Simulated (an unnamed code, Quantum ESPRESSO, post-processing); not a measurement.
# 1T-NiTe2, 1 layer in a field-effect set-up, part 6 of 7

Aim: where the induced charge goes and how the bands change when 1T-NiTe2, 1 layer is doped by a gate.

Quantum ESPRESSO 7.5; plane-wave DFT, PBE, GBRV ultrasoft pseudopotentials; geometry by the unnamed code with PAW datasets.

So far. Step 8 (Density by pp.x): The density integrates to 29.975 electrons, as the 29.98 of the input ask. Step 14 (Bands along a path: charge 0.0742 e against a gate): By band count these two levels touch or overlap: there is no gap, and they are no band edges.

## Step 18: Potential by pp.x

Input file g3.pot.in:

```
&inputpp
  prefix = 'g3'
  outdir = './out'
  filplot = 'g3.pot.dat'
  plot_num = 11
/
```

Started as:

```console
OMP_NUM_THREADS=1 mpirun -n 4 pp.x -in g3.pot.in > g3.pot.out
```

Each curve counts from the Fermi level of its own run.

The runs together. Table of potential energy by z:

| z (Å) | 2.0×10¹³ holes per cm² (eV) | 6.0×10¹³ holes per cm² (eV) | 1.20×10¹⁴ holes per cm² (eV) |
| --- | --- | --- | --- |
| 0.0 | 4.50 | 4.51 | 4.53 |
| 0.5 | 4.50 | 4.51 | 4.53 |
| 1.0 | 4.50 | 4.51 | 4.53 |
| 1.5 | 4.50 | 4.51 | 4.53 |
| 2.0 | 4.50 | 4.51 | 4.53 |
| 2.5 | 4.50 | 4.51 | 4.53 |
| 3.0 | 4.50 | 4.51 | 4.53 |
| 3.5 | 4.50 | 4.51 | 4.53 |
| 4.0 | 25.6 | 25.6 | 25.6 |
| 4.5 | 31.7 | 31.7 | 31.7 |
| 5.0 | 31.7 | 31.7 | 31.7 |
| 5.5 | 31.8 | 32.1 | 32.6 |
| 6.0 | 32.8 | 35.5 | 39.5 |
| 6.5 | 32.6 | 34.9 | 38.4 |
| 7.0 | 32.4 | 34.4 | 37.4 |
| 7.5 | 31.7 | 33.3 | 35.7 |
| 8.0 | 4.87 | 6.09 | 7.97 |
| 8.5 | 4.66 | 5.52 | 6.87 |
| 9.0 | 4.28 | 4.82 | 5.67 |
| 9.5 | 3.24 | 3.51 | 3.94 |
| 10.0 | 0.999 | 1.11 | 1.28 |
| 10.5 | 12.5 | 12.5 | 12.6 |
| 11.0 | 18.2 | 18.2 | 18.2 |
| 11.5 | 3.32 | 3.34 | 3.37 |
| 12.0 | -9.19 | -9.17 | -9.13 |
| 12.5 | -9.24 | -9.21 | -9.17 |
| 13.0 | 3.18 | 3.20 | 3.24 |
| 13.5 | 18.1 | 18.2 | 18.2 |
| 14.0 | 12.6 | 12.6 | 12.6 |
| 14.5 | 1.01 | 1.02 | 1.05 |
| 15.0 | 3.17 | 3.18 | 3.21 |
| 15.5 | 4.14 | 4.15 | 4.17 |
| 16.0 | 4.40 | 4.41 | 4.43 |
| 16.5 | 4.47 | 4.48 | 4.50 |
| 17.0 | 4.49 | 4.50 | 4.52 |
| 17.5 | 4.49 | 4.51 | 4.53 |
| 18.0 | 4.50 | 4.51 | 4.53 |
| 18.5 | 4.50 | 4.51 | 4.53 |
| 19.0 | 4.50 | 4.51 | 4.53 |
| 19.5 | 4.50 | 4.51 | 4.53 |
| 20.0 | 4.50 | 4.51 | 4.53 |
| 20.5 | 4.50 | 4.51 | 4.53 |
| 21.0 | 4.50 | 4.51 | 4.53 |
| 21.5 | 4.50 | 4.51 | 4.53 |
| 22.0 | 4.50 | 4.51 | 4.53 |
| 22.5 | 4.50 | 4.51 | 4.53 |
| 23.0 | 4.50 | 4.51 | 4.53 |
| 23.5 | 4.50 | 4.51 | 4.53 |
| 24.0 | 4.50 | 4.51 | 4.53 |

## Step 19: Band structure: charge 0.1485 e against a gate

Input file g3.bands.in:

```
&control
  prefix = 'g3.bands'
  outdir = './out'
  pseudo_dir = './pseudo'
  calculation = 'bands'
  tefield = .true.
  dipfield = .true.
  gate = .true.
/
&system
  ibrav = 0
  nat = 3
  ntyp = 2
  ecutwfc = 40
  ecutrho = 200
  occupations = 'smearing'
  smearing = 'fd'
  degauss = 0.004
  edir = 3
  emaxpos = 0.224696
  eopreg = 0.01
  eamp = 0.0
  zgate = 0.236696
  block = .true.
  block_1 = 0.155077
  block_2 = 0.318316
  block_height = 2.0
  tot_charge = 0.1485
  nbnd = 21
/
&electrons
  conv_thr = 1e-07
  mixing_beta = 0.4
  electron_maxstep = 120
  mixing_mode = 'local-TF'
/
ATOMIC_SPECIES
  Te  127.6000  te_pbe_v1.uspp.F.UPF
  Ni  58.6934  ni_pbe_v1.4.uspp.F.UPF
CELL_PARAMETERS angstrom
  3.78741583233186 0.00000000000000 0.00000000000000
  -1.89370791616593 3.27999832549477 0.00000000000000
  0.00000000000000 0.00000000000000 24.50396166100000
ATOMIC_POSITIONS crystal
  Te  0.666666666667 0.333333333333 0.444446763712
  Ni  -0.000000000000 0.000000000000 0.499999998952
  Te  0.333333333333 0.666666666667 0.555553237336
K_POINTS crystal_b
4
  0.0000000000 0.0000000000 0.0000000000 14
  0.5000000000 0.0000000000 0.0000000000 14
  0.3333333333 0.3333333333 0.0000000000 14
  0.0000000000 0.0000000000 0.0000000000 1
```

Started as:

```console
cp -r out/g3.save out/g3.bands.save
cp out/g3.xml out/g3.bands.xml
OMP_NUM_THREADS=1 mpirun -n 4 pw.x -nk 4 -in g3.bands.in > g3.bands.out
```

Output:

```text
[banner, memory and clock lines left out]
Program PWSCF v.7.5 starts
[citation notice left out]

[...]
Message from routine setup:
[...]
bravais-lattice index     =            0
     lattice parameter (alat)  =       7.1572  a.u.
     unit-cell volume          =    2054.2321 (a.u.)^3
     number of atoms/cell      =            3
     number of atomic types    =            2
     number of electrons       =        29.85
     number of Kohn-Sham states=           21
     kinetic-energy cutoff     =      40.0000  Ry
     charge density cutoff     =     200.0000  Ry
     Exchange-correlation=  SLA  PW   PBX  PBC
                           (   1   4   3   4   0   0   0)

[...]
PseudoPot. # 1 for Te read from file:
     ./pseudo/te_pbe_v1.uspp.F.UPF
     Pseudo is Ultrasoft + core correction, Zval =  6.0
     Generated by new atomic code, or converted to UPF format
     Using radial grid of  891 points,  5 beta functions with:
                l(1) =   0
                l(2) =   0
                l(3) =   1
                l(4) =   1
                l(5) =   2
     Q(r) pseudized with  6 coefficients,  rinner =    1.800   1.800   1.800
                                                       1.800   1.800

     PseudoPot. # 2 for Ni read from file:
     ./pseudo/ni_pbe_v1.4.uspp.F.UPF
     Pseudo is Ultrasoft + core correction, Zval = 18.0
     Generated by new atomic code, or converted to UPF format
     Using radial grid of  865 points,  6 beta functions with:
                l(1) =   0
                l(2) =   0
                l(3) =   1
                l(4) =   1
                l(5) =   2
                l(6) =   2
     Q(r) pseudized with 10 coefficients,  rinner =    0.980   0.980   0.980
                                                       0.980   0.980

     atomic species   valence    mass     pseudopotential
     Te                6.00   127.60000     Te( 1.00)
     Ni               18.00    58.69340     Ni( 1.00)

      6 Sym. Ops. (no inversion) found

                                    s                        frac. trans.

      isym =  1     identity

 cryst.   s( 1) = (     1          0          0      )
                  (     0          1          0      )
                  (     0          0          1      )

 cart.    s( 1) = (  1.0000000  0.0000000  0.0000000 )
                  (  0.0000000  1.0000000  0.0000000 )
                  (  0.0000000  0.0000000  1.0000000 )

      isym =  2     120 deg rotation - cryst. axis [0,0,1]

 cryst.   s( 2) = (     0          1          0      )
                  (    -1         -1          0      )
                  (     0          0          1      )

 cart.    s( 2) = ( -0.5000000 -0.8660254  0.0000000 )
                  (  0.8660254 -0.5000000  0.0000000 )
                  (  0.0000000  0.0000000  1.0000000 )

      isym =  3     120 deg rotation - cryst. axis [0,0,-1]

 cryst.   s( 3) = (    -1         -1          0      )
                  (     1          0          0      )
                  (     0          0          1      )

 cart.    s( 3) = ( -0.5000000  0.8660254  0.0000000 )
                  ( -0.8660254 -0.5000000  0.0000000 )
                  (  0.0000000  0.0000000  1.0000000 )

      isym =  4     inv. 180 deg rotation - cart. axis [1,0,0]

 cryst.   s( 4) = (    -1          0          0      )
                  (     1          1          0      )
                  (     0          0          1      )

 cart.    s( 4) = ( -1.0000000  0.0000000  0.0000000 )
                  (  0.0000000  1.0000000  0.0000000 )
                  (  0.0000000  0.0000000  1.0000000 )

      isym =  5     inv. 180 deg rotation - cryst. axis [0,1,0]

 cryst.   s( 5) = (     1          1          0      )
                  (     0         -1          0      )
                  (     0          0          1      )

 cart.    s( 5) = (  0.5000000  0.8660254  0.0000000 )
                  (  0.8660254 -0.5000000  0.0000000 )
                  (  0.0000000  0.0000000  1.0000000 )

      isym =  6     inv. 180 deg rotation - cryst. axis [1,1,0]

 cryst.   s( 6) = (     0         -1          0      )
                  (    -1          0          0      )
                  (     0          0          1      )

 cart.    s( 6) = (  0.5000000 -0.8660254  0.0000000 )
                  ( -0.8660254 -0.5000000  0.0000000 )
                  (  0.0000000  0.0000000  1.0000000 )

[...]
number of k points=    43  Fermi-Dirac smearing, width (Ry)=  0.0040
[...]
Dense  grid:    98003 G-vectors     FFT dimensions: (  36,  36, 216)

     Smooth grid:    70273 G-vectors     FFT dimensions: (  30,  30, 192)

     Adding charged plate to compensate the charge of the system - add_gatefield
     see PRB 89, 245406 (2014), works only for 2D systems perpendicular to z
                                i.e. 3rd lattice vector is (0,0,c)

        prefactor of the potential in [Ha a.u.]:     0.021033
               position of the gate within cell:     0.23670
         ion-gate + gate-gate contribution to the total energy:    11.311142
                         gate-gate contribution:     0.024105

        Adding potential to prevent charge spilling into region of the gate
        Potential is linearly increased and decreased within the first/last eopreg of block_size
        block_size =  0.16324 in units of unit cell length
        block_height =  2.00000 in Ry

     Check: negative core charge=   -0.000002

     The potential is recalculated from file :
     ./out/g3.bands.save/charge-density

     negative rho (up, down):  1.452E-03 0.000E+00

     Adding external electric field

     Computed dipole along edir(3) :
        Elec. dipole         -1.9377 Ry au,         -4.9252 Debye
        Ion. dipole          -1.9312 Ry au,         -4.9087 Debye
        Dipole                1.0641 Ry au,          2.7046 Debye
        Dipole field          0.0065 Ry au,

        Potential amp.       -0.5968 Ry
        Total length         45.8427 bohr

     Starting wfcs are   21 randomized atomic wfcs

     Band Structure Calculation
     Davidson diagonalization with overlap

     Computing kpt #:     1  of    11 on this pool

     Computing kpt #:     2  of    11 on this pool

     Computing kpt #:     3  of    11 on this pool

     Computing kpt #:     4  of    11 on this pool

     Computing kpt #:     5  of    11 on this pool

     Computing kpt #:     6  of    11 on this pool

     Computing kpt #:     7  of    11 on this pool

     Computing kpt #:     8  of    11 on this pool

     Computing kpt #:     9  of    11 on this pool

     Computing kpt #:    10  of    11 on this pool

     Computing kpt #:    11  of    11 on this pool

     ethr =  3.35E-10,  avg # of iterations = 62.8

     End of band structure calculation

          k = 0.0000 0.0000 0.0000 (  8739 PWs)   bands (ev):

  -105.8164 -66.2188 -66.2188 -66.2152 -15.3252 -13.3373  -6.7395  -5.6073
    -5.6073  -4.3877  -4.3877  -3.7391  -2.5742  -1.6120  -1.6120  -0.4361
    -0.4361   1.7630   2.2616   2.5782   3.1185

          k = 0.0357 0.0206 0.0000 (  8771 PWs)   bands (ev):

  -105.8164 -66.2189 -66.2189 -66.2152 -15.3105 -13.3294  -6.7265  -5.6276
    -5.6039  -4.3967  -4.3932  -3.7481  -2.5548  -1.7204  -1.6508  -0.5247
    -0.4364   1.7854   2.2873   2.6810   3.1452

[...]
```

This step gave:

* valence top, on the run's zero: -1.612 eV
* conduction bottom, on the run's zero: -2.003 eV

Band numbers count within the set of bands kept for display. The electronic bands at the labelled points (eV, zero at the Fermi level; # counts the bands kept):

| point | #6 | #7 | #8 | #9 | #10 | #11 | #12 | #13 |
| --- | --- | --- | --- | --- | --- | --- | --- | --- |
| Γ | -1.65 | -0.49 | 0.48 | 0.48 | 1.65 | 1.65 | 3.85 | 4.35 |
| halfway | -2.05 | -1.39 | -0.73 | -0.57 | 0.43 | 1.53 | 4.17 | 4.66 |
| M | -2.08 | -2.07 | -1.96 | -1.78 | 0.92 | 1.39 | 3.18 | 5.28 |
| halfway | -2.29 | -2.10 | -1.66 | -1.56 | 0.51 | 0.86 | 4.36 | 6.13 |
| K | -2.70 | -2.16 | -1.62 | -1.58 | 0.45 | 0.45 | 4.68 | 6.56 |
| halfway | -2.06 | -1.44 | -1.42 | -0.36 | 0.44 | 0.97 | 4.80 | 5.37 |
| Γ | -1.65 | -0.49 | 0.48 | 0.48 | 1.65 | 1.65 | 3.85 | 4.35 |

By band count these two levels touch or overlap: there is no gap, and they are no band edges.

## Step 20: Induced charge

Table of planar mean by z:

| z (Å) | planar mean (e/Å³) |
| --- | --- |
| 5 | -6.5e-7 |
| 6 | -6.7e-6 |
| 7 | -7.6e-5 |
| 8 | -6.7e-4 |
| 9 | -0.00396 |
| 10 | -0.00664 |
| 11 | -1.0e-3 |
| 12 | 2.8e-4 |
| 13 | 1.9e-5 |
| 14 | -7.5e-5 |
| 15 | -6.0e-5 |
| 16 | 9.9e-6 |
| 17 | 5.4e-6 |
| 18 | 1.2e-6 |
| 19 | 1.9e-7 |

Table of running integral, electrons below z by z:

| z (Å) | running integral, electrons below z (e/Å²) |
| --- | --- |
| 5 | -3.2e-7 |
| 6 | -3.3e-6 |
| 7 | -3.6e-5 |
| 8 | -3.6e-4 |
| 9 | -0.00246 |
| 10 | -0.00912 |
| 11 | -0.0116 |
| 12 | -0.0121 |
| 13 | -0.0118 |
| 14 | -0.0119 |
| 15 | -0.0120 |
| 16 | -0.0120 |
| 17 | -0.0120 |
| 18 | -0.0120 |
| 19 | -0.0120 |
| 20 | -0.0120 |
| 21 | -0.0120 |
| 22 | -0.0120 |
| 23 | -0.0120 |
| 24 | -0.0120 |

## Step 21: Projected density of states

projwfc.x splits the states by atom and orbital; the spilling says how much the atomic basis misses.

Input file pdos.in:

```
&projwfc
  prefix = 'g3'
  outdir = './out'
  filpdos = 'pdos'
  Emin = -5.088
  Emax = 0.912
  DeltaE = 0.04
  ngauss = 0
  degauss = 0.005
/
```

Started as:

```console
OMP_NUM_THREADS=1 mpirun -n 4 projwfc.x -in pdos.in > pdos.out
```

Output:

```text
[banner, memory and clock lines left out]
Program PROJWFC v.7.5 starts

          URL

     ./out/g3.save/

     IMPORTANT: XC functional enforced from input :
     Exchange-correlation= PBE
                           (   1   4   3   4   0   0   0)
     Any further DFT definition will be discarded
     Please, verify this is what you really want

     Adding charged plate to compensate the charge of the system - add_gatefield
     see PRB 89, 245406 (2014), works only for 2D systems perpendicular to z
                                i.e. 3rd lattice vector is (0,0,c)

        prefactor of the potential in [Ha a.u.]:     0.021033
               position of the gate within cell:     0.23670
         ion-gate + gate-gate contribution to the total energy:    11.311142
                         gate-gate contribution:     0.024105

        Adding potential to prevent charge spilling into region of the gate
        Potential is linearly increased and decreased within the first/last eopreg of block_size
        block_size =  0.16324 in units of unit cell length
        block_height =  2.00000 in Ry

     Check: negative core charge=   -0.000002

     negative rho (up, down):  1.452E-03 0.000E+00

     Adding external electric field

     Computed dipole along edir(3) :
        Dipole                1.0641 Ry au,          2.7046 Debye
        Dipole field          0.0065 Ry au,

        Potential amp.       -0.5968 Ry
        Total length         45.8427 bohr

     Gaussian broadening (read from input): ngauss,degauss=   0    0.005000

     Calling projwave ....
     one sub-group per band group will be used

     linear algebra parallelized on   4 procs

  Problem Sizes
  natomwfc =           21
  nx       =           11
  nbnd     =           21
  nkstot   =           19
  npwx     =         2256
  nkb      =           44

     Atomic states used for projection
     (read from pseudopotential files):

     state #   1: atom   1 (Te ), wfc  1 (l=0 m= 1)
     state #   2: atom   1 (Te ), wfc  2 (l=1 m= 1)
     state #   3: atom   1 (Te ), wfc  2 (l=1 m= 2)
     state #   4: atom   1 (Te ), wfc  2 (l=1 m= 3)
     state #   5: atom   2 (Ni ), wfc  1 (l=0 m= 1)
     state #   6: atom   2 (Ni ), wfc  2 (l=1 m= 1)
     state #   7: atom   2 (Ni ), wfc  2 (l=1 m= 2)
     state #   8: atom   2 (Ni ), wfc  2 (l=1 m= 3)
     state #   9: atom   2 (Ni ), wfc  3 (l=2 m= 1)
     state #  10: atom   2 (Ni ), wfc  3 (l=2 m= 2)
     state #  11: atom   2 (Ni ), wfc  3 (l=2 m= 3)
     state #  12: atom   2 (Ni ), wfc  3 (l=2 m= 4)
     state #  13: atom   2 (Ni ), wfc  3 (l=2 m= 5)
     state #  14: atom   2 (Ni ), wfc  4 (l=0 m= 1)
     state #  15: atom   2 (Ni ), wfc  5 (l=1 m= 1)
     state #  16: atom   2 (Ni ), wfc  5 (l=1 m= 2)
     state #  17: atom   2 (Ni ), wfc  5 (l=1 m= 3)
     state #  18: atom   3 (Te ), wfc  1 (l=0 m= 1)
     state #  19: atom   3 (Te ), wfc  2 (l=1 m= 1)
     state #  20: atom   3 (Te ), wfc  2 (l=1 m= 2)
     state #  21: atom   3 (Te ), wfc  2 (l=1 m= 3)

[... projections of each state ...]
Lowdin Charges:

     Atom #   1: total charge =   5.3118, s =  1.7499,
     Atom #   1: total charge =   5.3118, p =  3.5619, pz=  1.2461, px=  1.1579, py=  1.1579,
     Atom #   1: total charge =   5.3118, d =  0.0000, dz2=  0.0000, dxz=  0.0000, dyz=  0.0000, dx2-y2=  0.0000, dxy=  0.0000,
     Atom #   2: total charge =  18.8727, s =  2.5981,
     Atom #   2: total charge =  18.8727, p =  7.5692, pz=  2.5138, px=  2.5277, py=  2.5277,
     Atom #   2: total charge =  18.8727, d =  8.7054, dz2=  1.9156, dxz=  1.6207, dyz=  1.6207, dx2-y2=  1.7742, dxy=  1.7742,
     Atom #   3: total charge =   5.4683, s =  1.7397,
     Atom #   3: total charge =   5.4683, p =  3.7286, pz=  1.3450, px=  1.1918, py=  1.1918,
     Atom #   3: total charge =   5.4683, d =  0.0000, dz2=  0.0000, dxz=  0.0000, dyz=  0.0000, dx2-y2=  0.0000, dxy=  0.0000,
     Spilling Parameter:   0.0067
```

Read from the output:

| Item | Value |
| --- | --- |
| spilling of the projection | 0.0067 |

The density of states has structure finer than the step of the table below, so its rows give means over 0.25 eV, whole bins alone (the curve runs from -3.00 to 3.04 eV). Peaks (eV: height): -2.920: 4.33, -2.440: 4.63, -2.080: 13.2, -1.680: 6.43, -1.200: 4.32, -0.160: 3.14, 1.200: 4.79.

Gaussian width 0.005 Ry. The density of states by energy, zero at the Fermi level; means over each step:

| energy (eV) | density of states (states/eV a cell) |
| --- | --- |
| -2.75 | 3.21 |
| -2.50 | 4.03 |
| -2.25 | 4.28 |
| -2.00 | 7.73 |
| -1.75 | 5.76 |
| -1.50 | 3.97 |
| -1.25 | 3.47 |
| -1.00 | 0.988 |
| -0.75 | 2.23 |
| -0.50 | 0.966 |
| -0.25 | 1.77 |
| 0.00 | 1.08 |
| 0.25 | 2.22 |
| 0.50 | 2.85 |
| 0.75 | 2.69 |
| 1.00 | 3.69 |
| 1.25 | 2.86 |
| 1.50 | 1.45 |
| 1.75 | 0.413 |
| 2.00 | 0 |

Projected DOS an atom over height of the atomic layer and energy from the Fermi level. Columns are the atomic layers from the bottom up.

Ten even steps from '0' (0.0 states/eV) to '9' (7.4 states/eV), each cell a mean:
```
000
000
000
000
000
000
101
111
111
111
000
100
000
000
000
020
030
151
090
030
030
020
```
Columns: height of the atomic layer (Å) from 10.9 to 13.6; rows upwards: energy from the Fermi level (eV) from -3.00 to 3.04.

The atomic orbitals miss 0.7 % of the occupied states; for empty states the projections can miss much more.

On so few k points the sharp peaks and dips of the DOS are largely sampling.

(Part 6 of 7 ends here.)

[Logs are printed without paths, hosts, clocks, repeated set-up lines and the standing remarks that a program may print on its own settings, such as how far it seeks lower states.]

[Hosts, paths, dates, database ids (printed as entryN), source tags and the programs' standing remarks are cut or masked in the printed files.]

[Maps of the electrostatic potential energy from the unnamed code leave out the sawtooth potential of an applied field or a dipole correction, so their vacuum need not be flat; planar profiles and work functions include it.]
